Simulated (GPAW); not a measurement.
Records of electronic-structure calculations.

```cif
data_tepbse
_symmetry_space_group_name_H-M 'P 1'
_symmetry_Int_Tables_number 1
_cell_length_a 4.0342
_cell_length_b 4.0342
_cell_length_c 21.7122
_cell_angle_alpha 90.000
_cell_angle_beta 90.000
_cell_angle_gamma 120.000
_cell_volume 306.02
loop_
_atom_site_label
_atom_site_type_symbol
_atom_site_fract_x
_atom_site_fract_y
_atom_site_fract_z
_atom_site_occupancy
Te1 Te 0.66667 0.33333 0.41451 1
Pb2 Pb 0.00000 0.00000 0.51018 1
Se3 Se 0.33333 0.66667 0.58548 1
_calc_subject '1T-PbSeTe monolayer in an electric field'
_calc_method 'GPAW, PAW setups; slab in vacuum (and 2 further levels or steps)'
_calc_program 'GPAW 26.7.0'
_calc_settings_of_one_run 'mode pw, cutoff 400 eV, PBE, k mesh (9, 9), fermi-dirac smearing, smearing width 0.05 eV, nbands 200, dipole on, probe 6.8 Å, vac 9 Å'
_calc_cost '10 runs, 26 min in all on 1 thread of Arm Neoverse V1, shared host (the runs of this entry)'
_calc_notes 'The relaxation of atoms and cell ran in a fully periodic cell without the dipole layer, so the atoms of this polar layer felt a small spurious field. The layer’s cell and atoms come from the relaxation; spin-orbit coupling and temperature are left out.'
_calc_work_function_upper_and_lower_face '5.620 and 5.276 eV'
_calc_dipole_along_the_normal '-0.0270 e Å'
_calc_induced_dipole_per_field '0.475 e Å per V/Å'
_calc_out_of_plane_polarisability_per_area_alpha_eps_0_a '6.10 Å'
```

[Logs are printed without paths, hosts, clocks, repeated set-up lines and the standing remarks that a program may print on its own settings, such as how far it seeks lower states.]

[Hosts, paths, dates, database ids (printed as entryN), source tags and the programs' standing remarks are cut or masked in the printed files.]
